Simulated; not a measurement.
# Dielectric response of CaF2 (110) films, part 3 of 7

How well do thin fluorite CaF2 (110) films screen a perpendicular field?

Plane-wave DFT, PBEsol, built-in PAW.

So far. Step 6 (Response with the atoms held, 12 atoms, units 4): The induced dipole is that of a conductor 4.56 Å thick. Step 7 (Relaxing in the field, 12 atoms, field 0.05 V/Å): The dipole is 0.0416 e·Å, and the gap on the mesh 5.852 eV.

### 8. Relaxing in the field, 12 atoms, field -0.05 V/Å

The opposite sign, again from the field-free geometry; the difference of the two cancels what relaxes without a field.

Contents of input.yaml:

```yaml
crystal:
  lattice:
    - [3.86080303, 0.0, 0.0]
    - [0.0, 5.46, 0.0]
    - [0.0, 0.0, 23.7912045379]
  atoms:
    - { symbol: Ca, position: [0.5, 0.5, 0.3880520953] }
    - { symbol: F, position: [0.0, 0.735608903, 0.3796102205] }
    - { symbol: F, position: [0.0, 0.264391097, 0.3796102205] }
    - { symbol: Ca, position: [0.0, 0.0, 0.454728959] }
    - { symbol: F, position: [0.5, 0.2474201059, 0.4614363869] }
    - { symbol: F, position: [0.5, 0.7525798941, 0.4614363869] }
    - { symbol: Ca, position: [0.5, 0.5, 0.5452710462] }
    - { symbol: F, position: [0.0, 0.7474201173, 0.5385636067] }
    - { symbol: F, position: [0.0, 0.2525798827, 0.5385636067] }
    - { symbol: Ca, position: [0.0, 0.0, 0.6119479079] }
    - { symbol: F, position: [0.5, 0.2356089036, 0.6203897816] }
    - { symbol: F, position: [0.5, 0.7643910964, 0.6203897816] }
kpoints:
  mp_grid: { grid: [8, 6, 1] }
hamiltonian:
  xc: pbesol
scf:
  occupations: { method: fixed }
  convergence: { dr2_threshold: 1.0e-10 }
efield:
  axis: 3
  dipole_correction: true
  ramp_position: 0.97
  ramp_width: 0.06
  amplitude: -0.05
relax:
  f_tol: 0.0006
  max_steps: 70
output:
  write_potential: true
  write_density: true
  volumetric_format: npy
```

The run is started by

```
$ dft run input.yaml --threads 16 --pin off --max-ram 32768MiB --backend cpu --events-out ev --progress --plain --runs-dir out
```

Numbers of over 12 decimals in the logs are rounded to 6 here.

What it wrote:

```text
[...]
Crystal: 12 atoms, lattice volume = 501.518 Å³
Basis set: ecut = 420 eV, 9829 PW (Γ), exchange–correlation on 54×80×320 points (8 copies of the dense FFT grid, shifted against one another)
Bands: 60, of which v1, the nominal top of the filled ones, is band 48 counted from 1 (47 counted from 0)
Symmetry: 4 space group operations
k-points: 20 of 48
[...]
- { symbol: Ca, position: [0, 0, 0.454635] }
    - { symbol: F, position: [0.5, 0.247504, 0.461457] }
    - { symbol: F, position: [0.5, 0.752496, 0.461457] }
    - { symbol: Ca, position: [0.5, 0.500000, 0.545173] }
    - { symbol: F, position: [0, 0.747339, 0.538587] }
    - { symbol: F, position: [0, 0.252661, 0.538587] }
    - { symbol: Ca, position: [0, 0, 0.611829] }
    - { symbol: F, position: [0.5, 0.235650, 0.620475] }
    - { symbol: F, position: [0.5, 0.764350, 0.620475] }
[key lines of the parts left out:]
SCF converged after 5 iterations
Free energy (F): -13601.877101 eV
Fermi energy:    -3.437644 eV
Dipole field:    D = -0.015004 V/Å  (p = -0.041586 e·Å, saw-weighted, corrected)
```

Run time: 18 s. Hardware: 16 threads of Arm Neoverse V1, shared host; peak memory 2.4 GiB.

Hardly anything moved in the relaxation; the energy changed by under 0.2 meV an atom.

The relaxation took 4 steps and lowered the energy by 3.8e-4 eV; the largest force on the free atoms ends at 3.3e-4 eV/Å.

The dipole is -0.0416 e·Å, and the gap on the mesh 5.852 eV.

### 9. Response with the atoms relaxed, 12 atoms, units 4

This step: plane-wave DFT, PBEsol, built-in PAW; response to a field along the normal, atoms relaxed.

The two relaxed runs give the static response.

Numbers from this step:

```
equivalent conductor thickness p/(ε₀AE) : 7.139 Å
```

Local field over the applied field, running mean. From the potentials at -0.05 and 0.05 V/Å; running mean over 1.93 Å, taken twice. Local field over applied field against z:

```
z (Å)  local field over applied field
  4.5                           1.000
  5.0                           0.999
  5.5                           0.997
  6.0                           0.988
  6.5                           0.956
  7.0                           0.877
  7.5                           0.767
  8.0                           0.570
  8.5                           0.373
  9.0                           0.192
  9.5                         0.00634
 10.0                         -0.0117
 10.5                          0.0145
 11.0                           0.115
 11.5                           0.235
 12.0                           0.252
 12.5                           0.195
 13.0                          0.0604
 13.5                         0.00410
 14.0                         -0.0256
 14.5                          0.0739
 15.0                           0.277
 15.5                           0.443
 16.0                           0.664
 16.5                           0.821
 17.0                           0.911
 17.5                           0.976
 18.0                           0.993
 18.5                           0.998
 19.0                           0.999
 19.5                           1.000
```

The induced dipole is that of a conductor 7.14 Å thick.

### 10. Relaxation, 15 atoms, units 5

This step: plane-wave DFT, PBEsol, built-in PAW.

System of this step: CaF2 (110), 5 units. The cell holds 15 atoms: 5 Ca and 10 F. Its edges and angles: a = 3.861 Å, b = 5.460 Å, c = 25.722 Å, α = 90.0°, β = 90.0°, γ = 90.0°. It derives from CaF2 (fluorite CaF2). Vacuum lies along c.

The next thickness, treated alike, so that differences show the interior and the faces cancel.

Contents of input.yaml:

```yaml
crystal:
  lattice:
    - [3.86080303, 0.0, 0.0]
    - [0.0, 5.46, 0.0]
    - [0.0, 0.0, 25.7216060506]
  atoms:
    - { symbol: Ca, position: [0.5, 0.5, 0.3499003904] }
    - { symbol: F, position: [0.0, 0.75, 0.3499003904] }
    - { symbol: F, position: [0.0, 0.25, 0.3499003904] }
    - { symbol: Ca, position: [0.0, 0.0, 0.4249501952] }
    - { symbol: F, position: [0.5, 0.25, 0.4249501952] }
    - { symbol: F, position: [0.5, 0.75, 0.4249501952] }
    - { symbol: Ca, position: [0.5, 0.5, 0.5] }
    - { symbol: F, position: [0.0, 0.75, 0.5] }
    - { symbol: F, position: [0.0, 0.25, 0.5] }
    - { symbol: Ca, position: [0.0, 0.0, 0.5750498048] }
    - { symbol: F, position: [0.5, 0.25, 0.5750498048] }
    - { symbol: F, position: [0.5, 0.75, 0.5750498048] }
    - { symbol: Ca, position: [0.5, 0.5, 0.6500996096] }
    - { symbol: F, position: [0.0, 0.75, 0.6500996096] }
    - { symbol: F, position: [0.0, 0.25, 0.6500996096] }
kpoints:
  mp_grid: { grid: [8, 6, 1] }
hamiltonian:
  xc: pbesol
scf:
  occupations: { method: fixed }
  convergence: { dr2_threshold: 1.0e-09 }
efield:
  axis: 3
  dipole_correction: true
  ramp_position: 0.97
  ramp_width: 0.06
relax:
  f_tol: 0.003
  max_steps: 100
output:
  write_potential: true
  write_density: true
  volumetric_format: npy
```

What it wrote:

```text
[...]
Crystal: 15 atoms, lattice volume = 542.211 Å³
Basis set: ecut = 420 eV, 10639 PW (Γ), exchange–correlation on 54×80×360 points (8 copies of the dense FFT grid, shifted against one another)
Bands: 75, of which v1, the nominal top of the filled ones, is band 60 counted from 1 (59 counted from 0)
Symmetry: 4 space group operations
k-points: 20 of 48
[...]
- { symbol: F, position: [0, 0.749380, 0.500000] }
    - { symbol: F, position: [0, 0.250620, 0.500000] }
    - { symbol: Ca, position: [0, 1.6944795858137312e-19, 0.576921] }
    - { symbol: F, position: [0.5, 0.247848, 0.573381] }
    - { symbol: F, position: [0.5, 0.752152, 0.573381] }
    - { symbol: Ca, position: [0.5, 0.5, 0.641693] }
    - { symbol: F, position: [0, 0.735883, 0.648111] }
    - { symbol: F, position: [0, 0.264117, 0.648111] }
[key lines of the parts left out:]
SCF converged after 6 iterations
Free energy (F): -17002.700628 eV
Fermi energy:    -2.791218 eV
Dipole field:    D = 0.000000 V/Å  (p = 0.000000 e·Å, saw-weighted, corrected)
Work function:   Φ+ = 6.7043 eV   Φ− = 6.7044 eV
```

Wall time 38 s (16 threads); peak memory 3.2 GiB.

The steps of the relaxation:

```
step  energy less that of the first step (eV)  largest force component (eV/Å)
   1                                   0.0000                          1.4269
   2                                  -0.3308                          0.3094
   3                                  -0.3829                          0.1022
   4                                  -0.3869                          0.0727
   5                                  -0.3876                          0.0209
   6                                  -0.3877                          0.0004
```

The run keeps the 4 symmetry operations that it works with, so distortions that break them were not tested.

The atoms that moved most (Å):

```
atom     dx      dy      dz  length
 Ca1  0.000   0.000   0.216   0.216
Ca13  0.000   0.000  -0.216   0.216
  F2  0.000  -0.077   0.051   0.093
  F3  0.000   0.077   0.051   0.093
 F15  0.000   0.077  -0.051   0.093
 F14  0.000  -0.077  -0.051   0.093
Ca10  0.000   0.000   0.048   0.048
 Ca4  0.000   0.000  -0.048   0.048
```

The relaxed structure:

```cif
data_structure
_symmetry_space_group_name_H-M 'P 1'
_symmetry_Int_Tables_number 1
_cell_length_a 3.8608
_cell_length_b 5.4600
_cell_length_c 25.7216
_cell_angle_alpha 90.000
_cell_angle_beta 90.000
_cell_angle_gamma 90.000
_cell_volume 542.21
loop_
_atom_site_label
_atom_site_type_symbol
_atom_site_fract_x
_atom_site_fract_y
_atom_site_fract_z
_atom_site_occupancy
Ca1 Ca 0.50000 0.50000 0.35831 1
F2 F 0.00000 0.73588 0.35189 1
F3 F 0.00000 0.26412 0.35189 1
Ca4 Ca 0.00000 0.00000 0.42308 1
F5 F 0.50000 0.24785 0.42662 1
F6 F 0.50000 0.75215 0.42662 1
Ca7 Ca 0.50000 0.50000 0.50000 1
F8 F 0.00000 0.74938 0.50000 1
F9 F 0.00000 0.25062 0.50000 1
Ca10 Ca 0.00000 0.00000 0.57692 1
F11 F 0.50000 0.24785 0.57338 1
F12 F 0.50000 0.75215 0.57338 1
Ca13 Ca 0.50000 0.50000 0.64169 1
F14 F 0.00000 0.73588 0.64811 1
F15 F 0.00000 0.26412 0.64811 1
```

The relaxation took 6 steps and lowered the energy by 0.39 eV; the largest force on the free atoms ends at 4.2e-4 eV/Å.

The gap is 5.79 eV, with the valence edge 6.70 eV and the conduction edge 0.92 eV under the upper vacuum level.

### 11. Single point on the relaxed film, 15 atoms, units 5

The next thickness, treated alike, so that differences show the interior and the faces cancel.

Contents of input.yaml:

```yaml
crystal:
  lattice:
    - [3.86080303, 0.0, 0.0]
    - [0.0, 5.46, 0.0]
    - [0.0, 0.0, 25.7216060506]
  atoms:
    - { symbol: Ca, position: [0.5, 0.5, 0.3583073049] }
    - { symbol: F, position: [0.0, 0.7358831566, 0.3518887142] }
    - { symbol: F, position: [0.0, 0.2641168434, 0.3518887142] }
    - { symbol: Ca, position: [0.0, 0.0, 0.4230794492] }
    - { symbol: F, position: [0.5, 0.2478479453, 0.4266194827] }
    - { symbol: F, position: [0.5, 0.7521520547, 0.4266194827] }
    - { symbol: Ca, position: [0.5, 0.5, 0.5000000004] }
    - { symbol: F, position: [0.0, 0.7493804426, 0.4999999996] }
    - { symbol: F, position: [0.0, 0.2506195574, 0.4999999996] }
    - { symbol: Ca, position: [0.0, 0.0, 0.5769205515] }
    - { symbol: F, position: [0.5, 0.2478479453, 0.573380517] }
    - { symbol: F, position: [0.5, 0.7521520547, 0.573380517] }
    - { symbol: Ca, position: [0.5, 0.5, 0.6416926954] }
    - { symbol: F, position: [0.0, 0.7358831568, 0.6481112858] }
    - { symbol: F, position: [0.0, 0.2641168432, 0.6481112858] }
kpoints:
  mp_grid: { grid: [8, 6, 1] }
hamiltonian:
  xc: pbesol
scf:
  occupations: { method: fixed }
  convergence: { dr2_threshold: 1.0e-09 }
efield:
  axis: 3
  dipole_correction: true
  ramp_position: 0.97
  ramp_width: 0.06
output:
  eigenvalues: true
  write_potential: true
  write_density: true
  volumetric_format: npy
  elf: true
```

What it wrote:

```text
[...]
Crystal: 15 atoms, lattice volume = 542.211 Å³
Basis set: ecut = 420 eV, 10639 PW (Γ)
Bands: 75, of which v1, the nominal top of the filled ones, is band 60 counted from 1 (59 counted from 0)
Symmetry: 4 space group operations
k-points: 20 of 48
[...]
k-point 1: bands = [... 56 lower, -3.5195, -3.4545, -2.9400, -2.9350, 3.1484, 3.2199, 4.1354, 4.7173, ... 11 higher]
  k-point 2: bands = [... 56 lower, -3.5780, -3.4779, -3.2828, -3.2784, 3.5497, 3.5826, 4.5661, 4.8773, ... 11 higher]
  k-point 19: bands = [... 56 lower, -3.6164, -3.4725, -3.4420, -3.4161, 4.9364, 5.0953, 5.1486, 5.1523, ... 11 higher]
[key lines of the parts left out:]
SCF converged after 9 iterations
Free energy (F): -17002.701224 eV
Fermi energy:    -2.791246 eV
Dipole field:    D = 0.000000 V/Å  (p = 0.000000 e·Å, saw-weighted, corrected)
Work function:   Φ+ = 6.7043 eV   Φ− = 6.7044 eV
```

The job ended after 11 s (16 threads; peak memory 3.2 GiB).

The gap is 5.79 eV, with the valence edge 6.70 eV and the conduction edge 0.92 eV under the upper vacuum level.

### 12. Atoms held, 15 atoms, units 5, field 0.05 V/Å

Edit input.yaml of step 11 so:

```diff
@@ -27,3 +27,3 @@
   occupations: { method: fixed }
-  convergence: { dr2_threshold: 1.0e-09 }
+  convergence: { dr2_threshold: 1.0e-10 }
 efield:
@@ -33,4 +33,4 @@
   ramp_width: 0.06
+  amplitude: 0.05
 output:
-  eigenvalues: true
   write_potential: true
@@ -38,2 +38 @@
   volumetric_format: npy
-  elf: true
```

What it wrote:

```text
[...]
Crystal: 15 atoms, lattice volume = 542.211 Å³
Basis set: ecut = 420 eV, 10639 PW (Γ)
Bands: 75, of which v1, the nominal top of the filled ones, is band 60 counted from 1 (59 counted from 0)
Symmetry: 4 space group operations
k-points: 20 of 48
[...]
k-point 0: bands = [... 56 lower, -3.4750, -3.2978, -2.8728, -2.7120, 2.8802, 3.1949, 3.8805, 4.5411, ... 11 higher]
  k-point 1: bands = [... 56 lower, -3.4728, -3.4531, -3.0181, -2.8570, 3.0236, 3.3375, 4.0300, 4.7047, ... 11 higher]
  k-point 2: bands = [... 56 lower, -3.5520, -3.4518, -3.3598, -3.2009, 3.4079, 3.7186, 4.4524, 4.7764, ... 11 higher]
  k-point 19: bands = [... 56 lower, -3.5820, -3.5186, -3.4234, -3.3659, 4.9221, 5.0364, 5.0804, 5.1679, ... 11 higher]
[key lines of the parts left out:]
SCF converged after 12 iterations
Free energy (F): -17002.702047 eV
Fermi energy:    -2.711955 eV
Dipole field:    D = 0.010998 V/Å  (p = 0.032955 e·Å, saw-weighted, corrected)
```

The job ended after 12 s (16 threads; peak memory 3.2 GiB).

The dipole is 0.0330 e·Å, and the gap on the mesh 5.592 eV.

### 13. Atoms held, 15 atoms, units 5, field -0.05 V/Å

Edit input.yaml of step 12 so:

```diff
@@ -33,3 +33,3 @@
   ramp_width: 0.06
-  amplitude: 0.05
+  amplitude: -0.05
 output:
```

What it wrote:

```text
[...]
Crystal: 15 atoms, lattice volume = 542.211 Å³
Basis set: ecut = 420 eV, 10639 PW (Γ)
Bands: 75, of which v1, the nominal top of the filled ones, is band 60 counted from 1 (59 counted from 0)
Symmetry: 4 space group operations
k-points: 20 of 48
[...]
k-point 0: bands = [... 56 lower, -3.4750, -3.2978, -2.8728, -2.7120, 2.8802, 3.1949, 3.8805, 4.5411, ... 11 higher]
  k-point 1: bands = [... 56 lower, -3.4728, -3.4531, -3.0181, -2.8570, 3.0236, 3.3375, 4.0300, 4.7047, ... 11 higher]
  k-point 2: bands = [... 56 lower, -3.5520, -3.4518, -3.3598, -3.2009, 3.4079, 3.7186, 4.4524, 4.7764, ... 11 higher]
  k-point 19: bands = [... 56 lower, -3.5820, -3.5186, -3.4234, -3.3659, 4.9221, 5.0364, 5.0804, 5.1679, ... 11 higher]
[key lines of the parts left out:]
SCF converged after 12 iterations
Free energy (F): -17002.702047 eV
Fermi energy:    -2.711954 eV
Dipole field:    D = -0.010998 V/Å  (p = -0.032955 e·Å, saw-weighted, corrected)
```

It took 12 s on 16 threads; peak memory 3.2 GiB; 3 min of CPU time.

The dipole is -0.0330 e·Å, and the gap on the mesh 5.592 eV.

### 14. Response with the atoms held, 15 atoms, units 5

This step: plane-wave DFT, PBEsol, built-in PAW; response to a field along the normal, atoms held.

Local field over the applied field, running mean. From the potentials at -0.05 and 0.05 V/Å; running mean over 1.93 Å, taken twice. Local field over applied field against z:

z (Å), local field over applied field and a bar from the least value:
```
        5      0.999 ##############################
        6      0.989 #############################
        7      0.918 ##########################
        8      0.712 ###############
        9      0.489 ####
       10      0.411 
       11      0.423 #
       12      0.434 #
       13      0.434 #
       14      0.433 #
       15      0.418 
       16      0.418 
       17      0.540 #######
       18      0.780 ###################
       19      0.950 ###########################
       20      0.994 ##############################
       21      0.999 ##############################
```

The induced dipole is that of a conductor 5.66 Å thick.

### 15. Relaxation, 18 atoms, units 6

This step: plane-wave DFT, PBEsol, built-in PAW.

System of this step: CaF2 (110), 6 units. The cell holds 18 atoms: 6 Ca and 12 F. Cell: a = 3.861 Å, b = 5.460 Å, c = 27.652 Å, α = 90.0°, β = 90.0°, γ = 90.0°. It derives from CaF2 (fluorite CaF2). Vacuum lies along c.

The next thickness, treated alike, so that differences show the interior and the faces cancel.

Contents of input.yaml:

```yaml
crystal:
  lattice:
    - [3.86080303, 0.0, 0.0]
    - [0.0, 5.46, 0.0]
    - [0.0, 0.0, 27.6520075632]
  atoms:
    - { symbol: Ca, position: [0.5, 0.5, 0.3254736561] }
    - { symbol: F, position: [0.0, 0.75, 0.3254736561] }
    - { symbol: F, position: [0.0, 0.25, 0.3254736561] }
    - { symbol: Ca, position: [0.0, 0.0, 0.3952841937] }
    - { symbol: F, position: [0.5, 0.25, 0.3952841937] }
    - { symbol: F, position: [0.5, 0.75, 0.3952841937] }
    - { symbol: Ca, position: [0.5, 0.5, 0.4650947312] }
    - { symbol: F, position: [0.0, 0.75, 0.4650947312] }
    - { symbol: F, position: [0.0, 0.25, 0.4650947312] }
    - { symbol: Ca, position: [0.0, 0.0, 0.5349052688] }
    - { symbol: F, position: [0.5, 0.25, 0.5349052688] }
    - { symbol: F, position: [0.5, 0.75, 0.5349052688] }
    - { symbol: Ca, position: [0.5, 0.5, 0.6047158063] }
    - { symbol: F, position: [0.0, 0.75, 0.6047158063] }
    - { symbol: F, position: [0.0, 0.25, 0.6047158063] }
    - { symbol: Ca, position: [0.0, 0.0, 0.6745263439] }
    - { symbol: F, position: [0.5, 0.25, 0.6745263439] }
    - { symbol: F, position: [0.5, 0.75, 0.6745263439] }
kpoints:
  mp_grid: { grid: [8, 6, 1] }
hamiltonian:
  xc: pbesol
scf:
  occupations: { method: fixed }
  convergence: { dr2_threshold: 1.0e-09 }
efield:
  axis: 3
  dipole_correction: true
  ramp_position: 0.97
  ramp_width: 0.06
relax:
  f_tol: 0.003
  max_steps: 100
output:
  write_potential: true
  write_density: true
  volumetric_format: npy
```

What it wrote:

```text
[...]
Crystal: 18 atoms, lattice volume = 582.904 Å³
Basis set: ecut = 420 eV, 11391 PW (Γ), exchange–correlation on 54×80×384 points (8 copies of the dense FFT grid, shifted against one another)
Bands: 90, of which v1, the nominal top of the filled ones, is band 72 counted from 1 (71 counted from 0)
Symmetry: 4 space group operations
k-points: 20 of 48
[...]
- { symbol: F, position: [0.5, 0.249019, 0.534990] }
    - { symbol: F, position: [0.5, 0.750981, 0.534990] }
    - { symbol: Ca, position: [0.5, 0.5, 0.606751] }
    - { symbol: F, position: [0.0, 0.747769, 0.602394] }
    - { symbol: F, position: [0.0, 0.252231, 0.602394] }
    - { symbol: Ca, position: [0.0, 1.4120663215114424e-19, 0.665781] }
    - { symbol: F, position: [0.5, 0.235790, 0.672294] }
    - { symbol: F, position: [0.5, 0.764210, 0.672294] }
[key lines of the parts left out:]
SCF converged after 5 iterations
Free energy (F): -20403.611642 eV
Fermi energy:    -2.382161 eV
Dipole field:    D = 0.000000 V/Å  (p = 0.000000 e·Å, saw-weighted, corrected)
Work function:   Φ+ = 6.7716 eV   Φ− = 6.7715 eV
```

Elapsed: 57 s, on 16 threads; peak memory 4 GiB.

The steps of the relaxation:

```csv
step,energy less that of the first step (eV),largest force component (eV/Å)
1,0.0000,1.4271
2,-0.3513,0.3009
3,-0.4052,0.1495
4,-0.4157,0.0447
5,-0.4079,0.2185
6,-0.4162,0.0033
7,-0.4162,0.0012
```

Relaxation step 5 was tried and not accepted.

Forces are held to the 4 operations that the run works with; a distortion that breaks them can't arise in this run.

The atoms that moved most (Å):

```
atom     dx      dy      dz  length
 Ca1  0.000   0.000   0.242   0.242
Ca16  0.000   0.000  -0.242   0.242
 F17  0.000  -0.078  -0.062   0.099
 F18  0.000   0.078  -0.062   0.099
  F2  0.000  -0.078   0.062   0.099
  F3  0.000   0.078   0.062   0.099
 F15  0.000   0.012  -0.064   0.065
 F14  0.000  -0.012  -0.064   0.065
```

The relaxation took 7 steps and lowered the energy by 0.42 eV; the largest force on the free atoms ends at 0.0012 eV/Å.

The gap is 5.86 eV, with the valence edge 6.77 eV and the conduction edge 0.91 eV under the upper vacuum level.

(Part 3 of 7 ends here.)

[Logs are printed without paths, hosts, clocks, repeated set-up lines and the standing remarks that a program may print on its own settings, such as how far it seeks lower states.]

[Hosts, paths, dates, database ids (printed as entryN), source tags and the programs' standing remarks are cut or masked in the printed files.]

[Maps of the electrostatic potential energy from the program leave out the sawtooth potential of an applied field or a dipole correction, so their vacuum need not be flat; planar profiles and work functions include it.]
